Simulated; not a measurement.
# Simulated STM of Ir(110)-(3x1)-Au, longbridge site, part 3 of 3

Wanted: filled- and empty-state images of Ir(110)-(3x1)-Au, longbridge site.

Plane-wave DFT, PBE-D3(BJ), built-in PAW (the session's first sound run).

So far, work function, upper face (eV): step 2 (relaxation) 4.88.

### Step 3. Images and spectra (continued)

Level of this step: plane-wave DFT, PBE-D3(BJ), built-in PAW; Tersoff-Hamann images.

Band density in the cb plane at fractional x = 0.500, with atoms of Ir and Au within 0.2 Å of it.

Ten steps, logarithmic in the rise over the least value, from '0' (0.00 Å⁻³) to '9' (0.10 Å⁻³), each cell a mean:
```
00111123443211234432101454321100000000000000
00001246766522567764200133211000000000000000
00001368888733788886310011110000000000000000
00001369889834898896310000000000000000000000
00001368888733788875310000000000000000000000
00111246666522467753211100000000000000000000
01111113333211234431111100000000000000000000
01111112332111124432111100000000000000000000
00111235665411356653211100000000000000000000
00011257777633688886310000000000000000000000
00001368889734899897410000000000000000000000
00001368888733798897410000000000000000000000
00111246776522567765211000000000000000000000
01111123443211235542111100000000000000000000
01111112332111123321111100000000000000000000
00111124555311345542111100000000000000000000
00111257778623677764211000000000000000000000
00001368889734898886310000000000000000000000
00001369889734798896310011000000000000000000
00001257878623678875310122111000000000000000
00111135555311356643101243221000000000000000
00111112332101123321002565432100000000000000
```
Columns run along c (16.0 Å, from fractional 0.27 to 0.93 of the cell), rows up along b (8.1 Å). Atoms in or near the plane, at fractional coordinates: Ir at (0.40, 0.17), Ir at (0.40, 0.50), Ir at (0.40, 0.83), Ir at (0.51, 0.17), Ir at (0.52, 0.50), Ir at (0.51, 0.83), Au at (0.64, 0.00).

Band density in the cb plane at fractional x = 0.500, with atoms of Ir and Au within 0.2 Å of it.

Values in Å⁻³, 12 rows by 16 columns, each cell a mean:
```
0.00 0.01 0.03 0.06 0.01 0.04 0.04 0.01 0.03 0.04 0.01 0.00 0.00 0.00 0.00 0.00
0.00 0.01 0.12 0.19 0.05 0.18 0.20 0.03 0.01 0.01 0.00 0.00 0.00 0.00 0.00 0.00
0.00 0.01 0.09 0.16 0.04 0.14 0.14 0.02 0.00 0.00 0.00 0.00 0.00 0.00 0.00 0.00
0.00 0.01 0.01 0.03 0.01 0.02 0.02 0.01 0.00 0.00 0.00 0.00 0.00 0.00 0.00 0.00
0.00 0.01 0.02 0.06 0.01 0.03 0.04 0.01 0.00 0.00 0.00 0.00 0.00 0.00 0.00 0.00
0.00 0.00 0.12 0.19 0.05 0.15 0.17 0.03 0.00 0.00 0.00 0.00 0.00 0.00 0.00 0.00
0.00 0.00 0.09 0.16 0.04 0.11 0.14 0.02 0.00 0.00 0.00 0.00 0.00 0.00 0.00 0.00
0.00 0.01 0.01 0.03 0.01 0.02 0.02 0.01 0.00 0.00 0.00 0.00 0.00 0.00 0.00 0.00
0.00 0.01 0.02 0.05 0.01 0.04 0.04 0.01 0.00 0.00 0.00 0.00 0.00 0.00 0.00 0.00
0.00 0.01 0.12 0.19 0.05 0.19 0.19 0.03 0.00 0.00 0.00 0.00 0.00 0.00 0.00 0.00
0.00 0.01 0.09 0.15 0.04 0.13 0.15 0.02 0.01 0.02 0.01 0.00 0.00 0.00 0.00 0.00
0.00 0.01 0.01 0.03 0.01 0.02 0.02 0.00 0.04 0.05 0.01 0.00 0.00 0.00 0.00 0.00
```
Columns run along c (16.0 Å, from fractional 0.27 to 0.93 of the cell), rows up along b (8.1 Å). Atoms in or near the plane, at fractional coordinates: Ir at (0.40, 0.17), Ir at (0.40, 0.50), Ir at (0.40, 0.83), Ir at (0.51, 0.17), Ir at (0.52, 0.50), Ir at (0.51, 0.83), Au at (0.64, 0.00).

Band density in the cb plane at fractional x = 0.500, with atoms of Ir and Au within 0.2 Å of it.

Values in Å⁻³, 12 rows by 16 columns, each cell a mean:
```
0.01 0.01 0.05 0.11 0.02 0.07 0.08 0.01 0.07 0.08 0.02 0.00 0.00 0.00 0.00 0.00
0.00 0.01 0.19 0.32 0.08 0.31 0.33 0.05 0.02 0.03 0.01 0.00 0.00 0.00 0.00 0.00
0.00 0.01 0.15 0.28 0.06 0.24 0.26 0.05 0.01 0.00 0.00 0.00 0.00 0.00 0.00 0.00
0.00 0.01 0.02 0.06 0.01 0.04 0.04 0.02 0.01 0.00 0.00 0.00 0.00 0.00 0.00 0.00
0.00 0.01 0.05 0.11 0.02 0.06 0.08 0.02 0.01 0.00 0.00 0.00 0.00 0.00 0.00 0.00
0.00 0.01 0.21 0.34 0.10 0.26 0.30 0.06 0.00 0.00 0.00 0.00 0.00 0.00 0.00 0.00
0.00 0.01 0.16 0.29 0.07 0.20 0.25 0.05 0.01 0.00 0.00 0.00 0.00 0.00 0.00 0.00
0.00 0.01 0.02 0.06 0.01 0.04 0.04 0.02 0.01 0.00 0.00 0.00 0.00 0.00 0.00 0.00
0.00 0.01 0.04 0.11 0.02 0.07 0.08 0.02 0.01 0.00 0.00 0.00 0.00 0.00 0.00 0.00
0.00 0.01 0.19 0.32 0.08 0.32 0.33 0.06 0.01 0.01 0.00 0.00 0.00 0.00 0.00 0.00
0.00 0.01 0.15 0.28 0.07 0.23 0.26 0.04 0.03 0.05 0.01 0.00 0.00 0.00 0.00 0.00
0.01 0.01 0.03 0.06 0.01 0.04 0.04 0.01 0.09 0.10 0.02 0.00 0.00 0.00 0.00 0.00
```
Columns run along c (16.0 Å, from fractional 0.27 to 0.93 of the cell), rows up along b (8.1 Å). Atoms in or near the plane, at fractional coordinates: Ir at (0.40, 0.17), Ir at (0.40, 0.50), Ir at (0.40, 0.83), Ir at (0.51, 0.17), Ir at (0.52, 0.50), Ir at (0.51, 0.83), Au at (0.64, 0.00).

By hand: a state at energy E under a flat barrier decays with κ = 0.512 √(barrier in eV) Å⁻¹. For the window at +0.1 V the mean barrier is 4.89 − (+0.05) = 4.84 eV, so κ = 1.13 Å⁻¹ for states at the zone centre; the fit gives 1.25 Å⁻¹. It is larger, as for states with momentum along the surface, which decay faster.

Over the biases and setpoints the corrugation runs from 0.99 to 1.9 Å.

### Step 4. The same run with other settings

A run with a changed input: it repeats the earlier run that gave the images with kpoints.mp_grid.grid from [16, 8, 1] to [4, 2, 1]; its output block differs too.

Contents of input.yaml:

```yaml
crystal:
  lattice:
    - [3.84, 0.0, 0.0]
    - [0.0, 8.1458701193, 0.0]
    - [0.0, 0.0, 24.5026360633]
  atoms:
    - { symbol: Ir, position: [0.0, 0.0, 0.3469014508] }
    - { symbol: Ir, position: [0.0, 0.33333333, 0.3469014508] }
    - { symbol: Ir, position: [0.0, 0.66666667, 0.3469014508] }
    - { symbol: Ir, position: [0.5, 0.16666667, 0.4023095717] }
    - { symbol: Ir, position: [0.5, 0.5, 0.4023095717] }
    - { symbol: Ir, position: [0.5, 0.83333333, 0.4023095717] }
    - { symbol: Ir, position: [0.0, 0.0, 0.455235158] }
    - { symbol: Ir, position: [0.0, 0.333363764, 0.455023848] }
    - { symbol: Ir, position: [0.0, 0.666636236, 0.455023848] }
    - { symbol: Ir, position: [0.5, 0.1670539491, 0.5144853071] }
    - { symbol: Ir, position: [0.5, 0.5, 0.516812578] }
    - { symbol: Ir, position: [0.5, 0.8329460509, 0.5144853071] }
    - { symbol: Ir, position: [0.0, 0.0, 0.564759536] }
    - { symbol: Ir, position: [0.0, 0.3338942271, 0.562659131] }
    - { symbol: Ir, position: [0.0, 0.6661057729, 0.562659131] }
    - { symbol: Au, position: [0.5, 0.0, 0.6377849178] }
kpoints:
  mp_grid: { grid: [4, 2, 1] }
hamiltonian:
  xc: pbe
  dispersion: d3bj
scf:
  occupations: { method: fermi_dirac, width: 0.05 }
  convergence: { dr2_threshold: 1.0e-09 }
  n_extra_bands: 31
efield:
  axis: 3
  dipole_correction: true
  ramp_position: 0.97
  ramp_width: 0.06
output:
  band_densities: [{ e_range: [-0.5, 0] }, { e_range: [0, 0.5] }]
  write_potential: true
  write_density: true
  volumetric_format: npy
```

Command:

```
$ dft run input.yaml --threads 4 --pin off --max-ram 6144MiB --backend cpu --events-out ev --progress --plain --runs-dir out
```

Numbers of over 12 decimals in the logs are rounded to 6 here.

What it wrote:

```text
[...]
Crystal: 16 atoms, lattice volume = 766.446 Å³
Basis set: ecut = 420 eV, 15023 PW (Γ)
Bands: 168, of which v1, the nominal top of the filled ones, is band 137 counted from 1 (136 counted from 0)
Symmetry: 4 space group operations
[...]
k-points: 6 of 8
[...]
SCF iter   1: F=—  HF=-192175.351339 eV  |F-HF|=—  |Δ(HF+E_count)|=         —  Δρ=8.62e-3  dr2=3.54e0  ethr=1.77e-3  p=0.021 e·Å  D=4.90e-3 V/Å  ΔV_dip=-0.12 eV  dr2_dipole=9.81e-1  V_vac-E_F(+/−)=4.58/4.70 eV  ⟨swp⟩=7.8  Hψ=4269  notcnv=0  defer=34
[...]
SCF iter  12: F=-192175.293644 eV  HF=-192175.293644 eV  |F-HF|=5.24e-10  |Δ(HF+E_count)|=   1.12e-8  Δρ=1.60e-7  dr2=4.51e-10  ethr=1.00e-12  p=0.022 e·Å  D=5.12e-3 V/Å  ΔV_dip=-0.13 eV  dr2_dipole=4.49e-11  V_vac-E_F(+/−)=4.85/4.97 eV  ⟨swp⟩=14.0  Hψ=3956  notcnv=0
SCF 1 converged in 12 iterations: F = -192175.293644 eV  dr2 = 4.51e-10
[...]
SCF converged after 12 iterations
Free energy (F): -192175.293644 eV
[...]
Internal energy: -192175.079952 eV  (E = F + TS)
E sigma→0 (E₀):  -192175.186798 eV
Entropy (-TS):   -0.213692 eV (-13.356 meV/atom)
Fermi energy:    4.119930 eV
Dipole field:    D = 0.005122 V/Å  (p = 0.021694 e·Å, saw-weighted, corrected)
Work function:   Φ+ = 4.8482 eV   Φ− = 4.9737 eV
[...]
--- Band table (eV; the first three rows and the last of 6) ---
  k-point 0: bands = [... 133 lower, 3.8389, 3.8680, 4.1312, 4.1832, 4.4111, 4.4230, 4.4377, 4.5038, ... 27 higher]
  k-point 1: bands = [... 133 lower, 3.8063, 3.8870, 4.0487, 4.1955, 4.2202, 4.2367, 4.2551, 4.3317, ... 27 higher]
  k-point 2: bands = [... 133 lower, 3.6708, 3.8709, 4.0131, 4.0857, 4.1361, 4.1721, 4.1729, 4.1953, ... 27 higher]
  k-point 5: bands = [... 133 lower, 3.5869, 3.6783, 3.9939, 4.1107, 4.1321, 4.2960, 4.3031, 4.4930, ... 27 higher]
--- Band densities, each state counted as filled ---
  window                                       electrons  max residual (eV)  cut levels
  e_range: [-0.5, 0]                            8.500000             2.6e-6           0
  e_range: [0, 0.5]                            12.250000             1.2e-5           0
```

The job ended after 18 s (4 threads of Intel Xeon Platinum 8488C (Sapphire Rapids), shared host; peak memory 2.4 GiB; 69 s of CPU time).

```tsv
quantity	this run	earlier run	difference
work function, upper face (eV)	4.848	4.890	-0.042
work function, lower face (eV)	4.974	4.990	-0.016
dipole along the normal (e·Å)	0.02169	0.01723	0.0045
decay constant at -0.5 V (Å⁻¹)	1.211	1.210	5.1e-4
corrugation at -0.5 V, setpoint from 3 Å (Å)	1.890	1.941	-0.051
decay constant at +0.5 V (Å⁻¹)	1.187	1.199	-0.013
corrugation at +0.5 V, setpoint from 3 Å (Å)	1.491	1.611	-0.12
```

What moves beyond 0.01 in its unit (for the dipole 0.5 % and 5e-5 e·Å, for corrugations under 0.1 Å a tenth of their size): dipole along the normal (+0.00446 e·Å), corrugation at +0.5 V, setpoint from 3 Å (-0.12 Å), corrugation at -0.5 V, setpoint from 3 Å (-0.0508 Å), work function, upper face (-0.0422 eV) and work function, lower face (-0.0164 eV), among others.

The change shows in the results, which are not taken further.

### Step 5. Varying the input

This step: plane-wave DFT, PBE-D3(BJ), built-in PAW; Tersoff-Hamann images, but for the change named below.

Another changed input: it repeats the earlier run that gave the images with magnetization to spin_polarized: true and kpoints.mp_grid.grid from [16, 8, 1] to [20, 10, 1]; its output block differs too.

input.yaml, the sections that differ from step 4:

```yaml
crystal:
  lattice:
    - [3.84, 0.0, 0.0]
    - [0.0, 8.1458701193, 0.0]
    - [0.0, 0.0, 24.5026360633]
  atoms:
    - { symbol: Ir, position: [0.0, 0.0, 0.3469014508], spin: 3.0 }
    - { symbol: Ir, position: [0.0, 0.33333333, 0.3469014508], spin: 2.0 }
    - { symbol: Ir, position: [0.0, 0.66666667, 0.3469014508], spin: 3.0 }
    - { symbol: Ir, position: [0.5, 0.16666667, 0.4023095717], spin: 3.0 }
    - { symbol: Ir, position: [0.5, 0.5, 0.4023095717], spin: 2.0 }
    - { symbol: Ir, position: [0.5, 0.83333333, 0.4023095717], spin: 3.0 }
    - { symbol: Ir, position: [0.0, 0.0, 0.455235158], spin: 1.0 }
    - { symbol: Ir, position: [0.0, 0.333363764, 0.455023848], spin: 1.0 }
    - { symbol: Ir, position: [0.0, 0.666636236, 0.455023848], spin: 3.0 }
    - { symbol: Ir, position: [0.5, 0.1670539491, 0.5144853071], spin: 2.0 }
    - { symbol: Ir, position: [0.5, 0.5, 0.516812578], spin: 2.0 }
    - { symbol: Ir, position: [0.5, 0.8329460509, 0.5144853071], spin: 2.0 }
    - { symbol: Ir, position: [0.0, 0.0, 0.564759536], spin: 2.0 }
    - { symbol: Ir, position: [0.0, 0.3338942271, 0.562659131], spin: 1.0 }
    - { symbol: Ir, position: [0.0, 0.6661057729, 0.562659131], spin: 1.0 }
    - { symbol: Au, position: [0.5, 0.0, 0.6377849178], spin: 1.0 }
kpoints:
  mp_grid: { grid: [20, 10, 1] }
magnetization:
  spin_polarized: true
# hamiltonian, scf, efield, output: as in step 4
```

What it wrote:

```text
Warning: the band count 168 (scf.n_extra_bands) hosts the net moment |M| = 32.0000 μB (N_el = 274) but caps the reachable moment at 2·n_bands − N_el = 62.0000 μB, below the 184 bands that the automatic rule leaves for it — a moment growing past the seed, or the majority channel's smearing tail, pins there with fewer empty majority states than that count leaves; raise or omit scf.n_extra_bands unless the cap is intended
scf.n_extra_bands = 31 over 137 filled bands (N_el = 274.0): the run solves 168 bands
Engine: dft, x86_64-unknown-linux-gnu
Pseudopotentials: kind: paw
Pseudopotential: Ir, paw, valence charge 17, recommended cutoff 420 eV (normal), Ir.paw
Pseudopotential: Au, paw, valence charge 19, recommended cutoff 420 eV (normal), Au.paw
Functional definition: PBE
  parameter kappa = 0.804
  parameter beta = 0.066725
  exchange = pbe_x(kappa = kappa, mu = beta*pi^2/3)
  correlation = pbe_c(beta = beta)
name one with --spill-dir DIR, on a local disk that has 1.84 GiB free on top of a fifth of its size, which is kept free (a 1 TiB disk: 206.64 GiB free)
with nothing else changed it takes a maximum of at least 7.15 GiB, with nothing to spare, and 7.86 GiB leaves up to a tenth: --max-ram 7.86GiB where that set the maximum, else more of the term that did, and with no share typed, where 7.86 GiB is over 0.88 of the host's memory or its container's limit, a share of 0.88 or more that holds the maximum too (--max-ram-frac F), where one does; The budget is ten elevenths of [...]
```

The job ended after 1.1 s (4 threads; peak memory 0.31 GiB).

The program refused the input before any cycle.

### Step 6. What came out

- work function: 4.89 eV
- filled states, sample bias -0.1 V, setpoint the mean density at 3 Å: corrugation 1.5 Å, highest over Ir
- filled states, sample bias -0.1 V, setpoint the mean density at 5 Å: corrugation 1.0 Å, highest over Ir
- filled states, sample bias -0.5 V, setpoint the mean density at 3 Å: corrugation 1.9 Å, highest over Au
- filled states, sample bias -0.5 V, setpoint the mean density at 5 Å: corrugation 1.3 Å, highest over Au
- filled states, sample bias -1 V, setpoint the mean density at 3 Å: corrugation 1.9 Å, highest over Au
- filled states, sample bias -1 V, setpoint the mean density at 5 Å: corrugation 1.2 Å, highest over Au
- empty states, sample bias +0.1 V, setpoint the mean density at 3 Å: corrugation 1.5 Å, highest over Ir
- empty states, sample bias +0.1 V, setpoint the mean density at 5 Å: corrugation 0.99 Å, highest over Ir
- empty states, sample bias +0.5 V, setpoint the mean density at 3 Å: corrugation 1.6 Å, highest over Au
- empty states, sample bias +0.5 V, setpoint the mean density at 5 Å: corrugation 1.2 Å, highest over Ir
- empty states, sample bias +1 V, setpoint the mean density at 3 Å: corrugation 1.6 Å, highest over Au
- empty states, sample bias +1 V, setpoint the mean density at 5 Å: corrugation 1.3 Å, highest over Au

What this shows: The bright spots lie over Ir or, by bias and height, over Au in the filled states and over Ir or, by bias and height, over Au in the empty states, with corrugations from 0.99 to 1.9 Å. Between 3 and 5 Å the density falls as exp(−2κz) with κ from 1.16 to 1.25 Å⁻¹, so the current drops by a factor of 10 to 12 per ångström. Windows of 0.1 eV or less hold few states of the mesh, so their images are sensitive to sampling. The Tersoff-Hamann model takes an s-wave tip and leaves out forces between tip and sample. The in-plane cell was held at the value typed in, not relaxed. Spin-orbit coupling is left out, which matters for the bands of elements this heavy.

[Logs are printed without paths, hosts, clocks, repeated set-up lines and the standing remarks that a program may print on its own settings, such as how far it seeks lower states.]

[Hosts, paths, dates, database ids (printed as entryN), source tags and the programs' standing remarks are cut or masked in the printed files.]
